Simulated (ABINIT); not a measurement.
## NaFeN (P6_3mc): a self-consistent loop beyond G0W0, cycle by cycle

Aim: iterate the self-energy on NaFeN (P6_3mc) and follow the gap from cycle to cycle.

Program: ABINIT 10.8.3. Level of theory: PBE and many-body steps on it, plane waves. Results are calculated unless marked as measured.

## 1. Starting point

It takes space group P6_3mc (No. 186, hexagonal). Conventional cell: a = 2.979 Å, b = 2.979 Å, c = 9.678 Å, α = 90.00°, β = 90.00°, γ = 120.00°. Nearest to Na lie 4 N at 2.55 to 2.95 Å and 3 Fe at 2.91 Å and 6 Na at 2.98 Å. Nearest to Fe lie 3 N at 1.78 Å. Nearest to N lie 3 Fe at 1.78 Å and 4 Na at 2.55 to 2.95 Å. Farther neighbours and most contacts between anions are not listed.

Structure file:

```cif
data_structure
_symmetry_space_group_name_H-M 'P 1'
_symmetry_Int_Tables_number 1
_cell_length_a 2.9792
_cell_length_b 2.9792
_cell_length_c 9.6776
_cell_angle_alpha 90.000
_cell_angle_beta 90.000
_cell_angle_gamma 120.000
_cell_volume 74.39
loop_
_atom_site_label
_atom_site_type_symbol
_atom_site_fract_x
_atom_site_fract_y
_atom_site_fract_z
_atom_site_occupancy
Na1 Na 0.66667 0.33333 0.76069 1
Na2 Na 0.33333 0.66667 0.26069 1
Fe3 Fe 0.00000 0.00000 0.51817 1
Fe4 Fe 0.00000 0.00000 0.01817 1
N5 N 0.33333 0.66667 0.56578 1
N6 N 0.66667 0.33333 0.06578 1
```

The cell and positions are those that the Materials Project relaxed with its own functionals (PBE, PBE+U or r2SCAN), kept fixed.

## 2. Empty states on the mesh, 3×3×1 mesh, 132 bands

This step: ABINIT 10.8.3; DFT, PBE, plane waves, norm-conserving pseudopotentials.

The sums over transitions need many empty states on a uniform mesh; this step solves for them.

File run.abi:

```
acell 3*1.0 Angstrom
rprim 
  2.979198686698 0.000000000025 0.000000000000
  -1.489599343371 2.580061745589 0.000000000000
  0.000000000000 0.000000000000 9.677590760000
ntypat 3
znucl 11 26 7
natom 6
typat 1 1 2 2 3 3
xred 
  0.666666666667 0.333333333333 0.760690160000
  0.333333333333 0.666666666667 0.260690160000
  -0.000000000000 -0.000000000000 0.518166370000
  -0.000000000000 -0.000000000000 0.018166370000
  0.333333333333 0.666666666667 0.565783470000
  0.666666666667 0.333333333333 0.065783470000
pp_dirpath "pseudos"
pseudos "Na.upf, Fe.upf, N.upf"
ecut 41
ngkpt 3 3 1
nshiftk 1
shiftk 0 0 0
kptopt 1
chksymbreak 0
iscf -2
irdden 1
istwfk *1
nband 132
nbdbuf 12
tolwfr 1e-09
nstep 60
prtvol 0
indata_prefix "in"
outdata_prefix "out"
tmpdata_prefix "tmp"
```

Launch:

```
$ OMP_NUM_THREADS=1 mpirun -n 3 abinit run.abi > log
```

Numbers of over 12 decimals in the logs are rounded to 6 here.

Log:

```text
.Version 10.8.3 of ABINIT. v10.8.2 released Aug 2026.

 Symmetries : space group P6_3 m c (#186); Bravais hP (primitive hexag.)
[... echo of the input left out ...]
== DATASET  1 ==================================================================
-   mpi_nproc: 3, omp_nthreads: 1 (-1 if OMP is not activated)

--- !DatasetInfo
iteration_state: {dtset: 1, }
dimensions: {natom: 6, nkpt: 3, mband: 132, nsppol: 1, nspinor: 1, nspden: 1, mpw: 6310, }
cutoff_energies: {ecut:  41.0, pawecutdg:  -1.0, }
[...]
2.29775    2.29775    2.35950    2.38327    2.38327    2.40125    2.43764    2.45793
   2.45793    2.49301    2.51845    2.51845    2.51978    2.53821    2.54430    2.54431
   2.56261    2.59041    2.59306    2.60063
 prteigrs : prtvol=0 or 1, do not print more k-points.

== END DATASET(S) ==============================================================
================================================================================

 -outvars: echo values of variables after computation  --------
            nband         132
             nkpt           3
          spgroup         186
 [... the other variables as echoed above ...]

 Calculation completed.
```

The job ended after 22 s (3 MPI ranks of Arm Neoverse V2, shared host; peak memory 0.29 GiB; 67 s of CPU time).

This step gave:

- gap: 0.5861 eV
- k of the valence top: 0.3333, 0, 0
- k of the conduction bottom: 0.3333, 0.3333, 0
- least direct gap: 0.6490 eV
- k points computed: 3
- lowest point of the top converged band, above the valence top: 54.9273 eV

On this mesh the gap is 0.586 eV.

The density comes from a self-consistent run that is not shown.

## 3. Screening, 3×3×1 mesh, 120 bands, screening to 130.6 eV

The RPA dielectric matrix is built and inverted for each q.

This step: RPA screening on PBE, plane waves, norm-conserving pseudopotentials.

run.abi, as its differences from that of step 2:

```diff
@@ -24,10 +24,11 @@
 chksymbreak 0
-iscf -2
-irdden 1
 istwfk *1
-nband 132
-nbdbuf 12
-tolwfr 1e-09
-nstep 60
-prtvol 0
+occopt 1
+irdwfk 1
+optdriver 3
+nband 120
+ecuteps 4.8
+inclvkb 2
+awtr 1
+symchi 1
 indata_prefix "in"
```

Launch:

```
$ OMP_NUM_THREADS=1 mpirun -n 4 abinit run.abi > log
```

Log:

```text
.Version 10.8.3 of ABINIT. v10.8.2 released Aug 2026.

 Symmetries : space group P6_3 m c (#186); Bravais hP (primitive hexag.)
[... echo of the input left out ...]
== DATASET  1 ==================================================================
-   mpi_nproc: 4, omp_nthreads: 1 (-1 if OMP is not activated)

--- !DatasetInfo
iteration_state: {dtset: 1, }
dimensions: {natom: 6, nkpt: 3, mband: 120, nsppol: 1, nspinor: 1, nspden: 1, mpw: 6310, }
cutoff_energies: {ecut:  41.0, pawecutdg:  -1.0, }
electrons: {nelect:   6.00000000E+01, charge:   0.00000000E+00, occopt:   1.00000000E+00, tsmear:   1.00000000E-02, }

 SCREENING: Calculation of the susceptibility and dielectric matrices

 Based on a program developped by R.W. Godby, V. Olevano, G. Onida, and L. Reining.
 Incorporated in ABINIT by V. Olevano, G.-M. Rignanese, and M. Torrent.
.Using double precision arithmetic ; gwpc =  8

[... cell and pseudopotentials left out ...]
--------------------------------------------------------------------------------

 ==== K-mesh for the wavefunctions ====
 Number of points in the irreducible wedge :     3
[... list of points left out ...]
 Together with 12 symmetry operations and time-reversal symmetry
 yields     9 points in the full Brillouin Zone.

 ==== Q-mesh for the screening function ====
 Number of points in the irreducible wedge :     3
[... list of points left out ...]
 Together with 12 symmetry operations and time-reversal symmetry
 yields     9 points in the full Brillouin Zone.

 setmesh: FFT mesh size selected  =    20x   20x   72
          total number of points  =        28800

 vcoul_init : cutoff-mode = AUXILIARY_FUNCTION
 q-points for optical limit:   1
     1)      0.000010    0.000020    0.000030

- screening: taking advantage of time-reversal symmetry
- Maximum band index for partially occupied states nbvw = 30
- Remaining bands to be divided among processors   nbcw = 90
- Number of bands treated by each node ~22

 Number of electrons calculated from density =   60.0000; Expected =   60.0000
 average of density, n =  0.119525
 r_s =    1.2594
 omega_plasma =   33.3491 [eV]

 calculating chi0 at frequencies [eV] :
  1    0.000000E+00    0.000000E+00
  2    0.000000E+00    3.334913E+01

--------------------------------------------------------------------------------
  q-point number  1        q = ( 0.000000, 0.000000, 0.000000) [r.l.u.]
--------------------------------------------------------------------------------
[... chi0 elements left out ...]
 For q-point:  0.000010 0.000020 0.000030
  dielectric constant =  54.6680
  dielectric constant without local fields =  57.7034

  Average fulfillment of the sum rule on Im[epsilon] for q-point    1 :     46.87  [%]
[... wings left out ...]
  q-point number  2        q = ( 0.333333, 0.000000, 0.000000) [r.l.u.]
--------------------------------------------------------------------------------
[... chi0 elements left out ...]
  Average fulfillment of the sum rule on Im[epsilon] for q-point    2 :     45.76  [%]

 [... 1 further q-points ...]
```

Wall time 14 s (4 MPI ranks); peak memory 0.78 GiB.

Numbers from this step:

```
ε∞ with local fields, on this mesh, along the program's q direction : 54.67
the same without local fields                                       : 57.70
plasma frequency                                                    : 33.35 eV
plane waves in the screening matrix                                 : 265
```

Local fields lower ε∞ by 5 %. On a Γ-centred mesh this coarse the value itself is usually too large, while a short band sum pulls it down.

## 4. G0W0

The self-energy is evaluated for the states that the input lists, and the levels follow from it, in one-shot runs by the linearised quasiparticle equation.

This step: G0W0 on PBE, plane waves, norm-conserving pseudopotentials.

run.abi, as its differences from that of step 3:

```diff
@@ -27,8 +27,19 @@
 irdwfk 1
-optdriver 3
+optdriver 4
 nband 120
+gwcalctyp 0
+ecutsigx 41
+symsigma 1
+nkptgw 3
+kptgw 
+  0.3333333333 0.0000000000 0.0000000000
+  0.3333333333 0.3333333333 0.0000000000
+  0.0000000000 0.0000000000 0.0000000000
+bdgw 
+  29 32
+  29 32
+  29 32
 ecuteps 4.8
-inclvkb 2
-awtr 1
-symchi 1
+irdscr 1
+ppmodel 1
 indata_prefix "in"
```

Log:

```text
.Version 10.8.3 of ABINIT. v10.8.2 released Aug 2026.

 Symmetries : space group P6_3 m c (#186); Bravais hP (primitive hexag.)
[... echo of the input left out ...]
== DATASET  1 ==================================================================
-   mpi_nproc: 4, omp_nthreads: 1 (-1 if OMP is not activated)

--- !DatasetInfo
iteration_state: {dtset: 1, }
dimensions: {natom: 6, nkpt: 3, mband: 120, nsppol: 1, nspinor: 1, nspden: 1, mpw: 6310, }
cutoff_energies: {ecut:  41.0, pawecutdg:  -1.0, }
electrons: {nelect:   6.00000000E+01, charge:   0.00000000E+00, occopt:   1.00000000E+00, tsmear:   1.00000000E-02, }

 SIGMA: Calculation of the GW corrections

 Based on a program developped by R.W. Godby, V. Olevano, G. Onida, and L. Reining.
 Incorporated in ABINIT by V. Olevano, G.-M. Rignanese, and M. Torrent.
.Using double precision arithmetic ; gwpc =  8

[... cell and pseudopotentials left out ...]
--------------------------------------------------------------------------------

 ==== K-mesh for the wavefunctions ====
 Number of points in the irreducible wedge :     3
[... list of points left out ...]
 Together with 12 symmetry operations and time-reversal symmetry
 yields     9 points in the full Brillouin Zone.

 ==== Q-mesh for screening function ====
 Number of points in the irreducible wedge :     3
[... list of points left out ...]
 Together with 12 symmetry operations and time-reversal symmetry
 yields     9 points in the full Brillouin Zone.

 vcoul_init : cutoff-mode = AUXILIARY_FUNCTION
 q-points for optical limit:   1
     1)      0.000010    0.000020    0.000030
 setmesh: FFT mesh size selected  =    30x   30x  108
          total number of points  =        97200

 Number of electrons calculated from density =   60.0000; Expected =   60.0000
 average of density, n =  0.119525
 r_s =    1.2594
 omega_plasma =   33.3491 [eV]

 === KS Band Gaps ===
  >>>> For spin  1
   Minimum direct gap =   0.6488 [eV], located at k-point      :   0.3333  0.3333  0.0000
   Fundamental gap    =   0.5861 [eV], Top of valence bands at :   0.3333  0.0000  0.0000
                                       Bottom of conduction at :   0.3333  0.3333  0.0000
 SIGMA fundamental parameters:
 PLASMON POLE MODEL  1
 number of plane-waves for SigmaX                 6287
 number of plane-waves for SigmaC and W            265
 number of plane-waves for wavefunctions          6287
 number of bands                                   120
 number of independent spin polarizations            1
 number of spinorial components                      1
 number of k-points in IBZ                           3
 number of q-points in IBZ                           3
 number of symmetry operations                      12
 number of k-points in BZ                            9
 number of q-points in BZ                            9
 number of frequencies for dSigma/dE                 9
 frequency step for dSigma/dE [eV]                0.25
 number of omega for Sigma on real axis              0
 max omega for Sigma on real axis  [eV]           0.00
 zcut for avoiding poles [eV]                     0.10

 EPSILON^-1 parameters (SCR file):
 dimension of the eps^-1 matrix on file            265
 dimension of the eps^-1 matrix used               265
 number of plane-waves for wavefunctions          6287
 number of bands                                   120
 number of q-points in IBZ                           3
 number of frequencies                               2
 number of real frequencies                          1
 number of imag frequencies                          1

 matrix elements of self-energy operator (all in [eV])

 Perturbative Calculation

--- !SelfEnergy_ee
iteration_state: {dtset: 1, }
kpoint     : [   0.333,    0.000,    0.000, ]
spin       : 1
KS_gap     :    1.449
QP_gap     :    1.720
Delta_QP_KS:    0.271
data: !SigmaeeData |
     Band     E0 <VxcDFT>   SigX SigC(E0)      Z dSigC/dE  Sig(E)    E-E0       E
       29   6.196 -21.567 -23.961   3.283   0.720  -0.389 -20.928   0.639   6.836
       30   6.501 -22.992 -24.852   2.937   0.715  -0.398 -22.222   0.770   7.271
       31   7.950 -23.846 -19.777  -2.609   0.713  -0.402 -22.805   1.041   8.991
       32   8.172 -24.848 -20.756  -2.501   0.709  -0.411 -23.721   1.127   9.300

--- !SelfEnergy_ee
iteration_state: {dtset: 1, }
kpoint     : [   0.333,    0.333,    0.000, ]
spin       : 1
KS_gap     :    0.649
QP_gap     :    1.066
Delta_QP_KS:    0.418
data: !SigmaeeData |
     Band     E0 <VxcDFT>   SigX SigC(E0)      Z dSigC/dE  Sig(E)    E-E0       E
       29   6.438 -24.431 -27.944   4.725   0.701  -0.426 -23.580   0.850   7.289
       30   6.438 -24.431 -27.944   4.725   0.701  -0.426 -23.580   0.850   7.289
[...]
--- !SelfEnergy_ee
iteration_state: {dtset: 1, }
kpoint     : [   0.000,    0.000,    0.000, ]
spin       : 1
KS_gap     :    2.449
QP_gap     :    2.357
Delta_QP_KS:   -0.092
data: !SigmaeeData |
     Band     E0 <VxcDFT>   SigX SigC(E0)      Z dSigC/dE  Sig(E)    E-E0       E
[...]
30   6.157 -27.306 -31.487   5.790   0.682  -0.465 -26.208   1.098   7.255
       31   8.606 -22.943 -19.386  -2.169   0.725  -0.379 -21.937   1.006   9.612
       32   9.320 -16.608 -12.111  -3.632   0.749  -0.334 -15.960   0.648   9.968

 New Fermi energy :        2.830144E-01 Ha ,    7.701214E+00 eV

 === QP Band Gaps ===
  >>>> For spin  1
   Minimum direct gap =   1.0664 [eV], located at k-point      :   0.3333  0.3333  0.0000
   Fundamental gap    =   1.0664 [eV], Top of valence bands at :   0.3333  0.3333  0.0000
                                       Bottom of conduction at :   0.3333  0.3333  0.0000

== END DATASET(S) ==============================================================
================================================================================

 -outvars: echo values of variables after computation  --------
           etotal      0.0000000000E+00
            nband         120
             nkpt           3
          spgroup         186
 [... the other variables as echoed above ...]

 Calculation completed.
```

Elapsed: 8.6 s, on 4 MPI ranks; peak memory 0.66 GiB.

Numbers from this step:

```
G0W0 gap on the points computed              : 1.066 eV
starting gap on the mesh                     : 0.5861 eV
k of the valence top                         : 0.3333, 0.3333, 0
k of the conduction bottom                   : 0.3333, 0.3333, 0
Z at the valence top                         : 0.701
Z at the conduction bottom                   : 0.699
least direct G0W0 gap on the computed points : 1.066 eV
```

The gap on the mesh goes from 0.59 eV to 1.07 eV, a correction of +0.48 eV.

## 5. evGW0, cycle 1

This step: evGW0 on PBE, plane waves, norm-conserving pseudopotentials.

run.abi, as its differences from that of step 4:

```diff
@@ -29,3 +29,3 @@
 nband 120
-gwcalctyp 0
+gwcalctyp 10
 ecutsigx 41
@@ -34,9 +34,9 @@
 kptgw 
+  0.0000000000 0.0000000000 0.0000000000
   0.3333333333 0.0000000000 0.0000000000
   0.3333333333 0.3333333333 0.0000000000
-  0.0000000000 0.0000000000 0.0000000000
 bdgw 
-  29 32
-  29 32
-  29 32
+  19 36
+  19 36
+  19 36
 ecuteps 4.8
```

Log:

```text
.Version 10.8.3 of ABINIT. v10.8.2 released Aug 2026.

 Symmetries : space group P6_3 m c (#186); Bravais hP (primitive hexag.)
[... echo of the input left out ...]
== DATASET  1 ==================================================================
-   mpi_nproc: 4, omp_nthreads: 1 (-1 if OMP is not activated)

--- !DatasetInfo
iteration_state: {dtset: 1, }
dimensions: {natom: 6, nkpt: 3, mband: 120, nsppol: 1, nspinor: 1, nspden: 1, mpw: 6310, }
cutoff_energies: {ecut:  41.0, pawecutdg:  -1.0, }
electrons: {nelect:   6.00000000E+01, charge:   0.00000000E+00, occopt:   1.00000000E+00, tsmear:   1.00000000E-02, }

 SIGMA: Calculation of the GW corrections

 Based on a program developped by R.W. Godby, V. Olevano, G. Onida, and L. Reining.
 Incorporated in ABINIT by V. Olevano, G.-M. Rignanese, and M. Torrent.
.Using double precision arithmetic ; gwpc =  8

[... cell and pseudopotentials left out ...]
--------------------------------------------------------------------------------

 ==== K-mesh for the wavefunctions ====
 Number of points in the irreducible wedge :     3
[... list of points left out ...]
 Together with 12 symmetry operations and time-reversal symmetry
 yields     9 points in the full Brillouin Zone.

 ==== Q-mesh for screening function ====
 Number of points in the irreducible wedge :     3
[... list of points left out ...]
 Together with 12 symmetry operations and time-reversal symmetry
 yields     9 points in the full Brillouin Zone.

 vcoul_init : cutoff-mode = AUXILIARY_FUNCTION
 q-points for optical limit:   1
     1)      0.000010    0.000020    0.000030
 setmesh: FFT mesh size selected  =    30x   30x  108
          total number of points  =        97200

 Number of electrons calculated from density =   60.0000; Expected =   60.0000
[...]
--- !SelfEnergy_ee
iteration_state: {dtset: 1, }
kpoint     : [   0.333,    0.000,    0.000, ]
spin       : 1
KS_gap     :    1.449
QP_gap     :    1.720
Delta_QP_KS:    0.271
data: !SigmaeeData |
     Band     E_DFT   <VxcDFT>   E(N-1)  <Hhartree>   SigX  SigC[E(N-1)]    Z     dSigC/dE  Sig[E(N)]  DeltaE  E(N)_pert E(N)_diago
[...]
--- !SelfEnergy_ee
iteration_state: {dtset: 1, }
kpoint     : [   0.333,    0.333,    0.000, ]
spin       : 1
KS_gap     :    0.649
QP_gap     :    1.066
Delta_QP_KS:    0.418
data: !SigmaeeData |
     Band     E_DFT   <VxcDFT>   E(N-1)  <Hhartree>   SigX  SigC[E(N-1)]    Z     dSigC/dE  Sig[E(N)]  DeltaE  E(N)_pert E(N)_diago
[...]
35    10.139    -9.609    10.139    19.747    -5.149    -4.671     0.791    -0.265    -9.776    -0.167     9.971     9.927
       36    12.014   -12.368    12.014    24.382    -7.046    -5.208     0.763    -0.310   -12.281     0.087    12.101    12.128

 New Fermi energy :        3.062383E-01 Ha ,    8.333168E+00 eV

 === QP Band Gaps ===
  >>>> For spin  1
   Minimum direct gap =   1.2499 [eV], located at k-point      :   0.3333  0.3333  0.0000
   Fundamental gap    =   1.1345 [eV], Top of valence bands at :   0.0000  0.0000  0.0000
                                       Bottom of conduction at :   0.3333  0.3333  0.0000

 writing QP data on file : out_QPS

 Convergence of QP corrections
 >>>>> For spin  1 <<<<<
.  kptgw no:  1; Maximum DeltaE = (   0.000   0.000) for band index: 18
.  kptgw no:  2; Maximum DeltaE = (   0.648  -0.002) for band index: 14
.  kptgw no:  3; Maximum DeltaE = (   1.041  -0.000) for band index: 13

== END DATASET(S) ==============================================================
================================================================================

 -outvars: echo values of variables after computation  --------
           etotal      0.0000000000E+00
            nband         120
             nkpt           3
          spgroup         186
 [... the other variables as echoed above ...]

 Calculation completed.
```

It took 26 s on 4 MPI ranks; peak memory 1.1 GiB.

This step gave:

- quasiparticle gap on the points computed: 1.134 eV
- gap of the density functional on the mesh: 0.5861 eV
- k of the valence top: 0, 0, 0
- k of the conduction bottom: 0.3333, 0.3333, 0
- Z at the valence top: 0.682
- Z at the conduction bottom: 0.699
- least direct quasiparticle gap on the computed points: 1.25 eV

Against G0W0 in ABINIT (3×3×1 mesh, 120 bands, screening to 130.6 eV, Godby-Needs plasmon pole), the gap moves by +0.068 eV. This first cycle still uses the starting levels; it takes the full correction, at all points of the mesh, and its linearised value is 1.066 eV.

(Part 1 of 3 ends here.)

[Paths, hosts, dates, memory and timing lines, banners, echoed tables and standing remarks are left out of the program output.]

[Logs are printed without paths, hosts, clocks, repeated set-up lines and the standing remarks that a program may print on its own settings, such as how far it seeks lower states.]

[Runs of the session that timed out or met a known fault of the program may be left out.]

[Hosts, paths, dates, database ids (printed as entryN), source tags and the programs' standing remarks are cut or masked in the printed files.]

[G0W0 gaps are taken among the corrected bands and points alone; a level outside them can change the order at an edge.]

[Where the unnamed code stands beside ABINIT at settings called matched, ABINIT's density can come from a denser mesh and the files from another edition; pairs whose starting gaps differed by over 0.03 eV were left out, so agreement reads better than it is.]
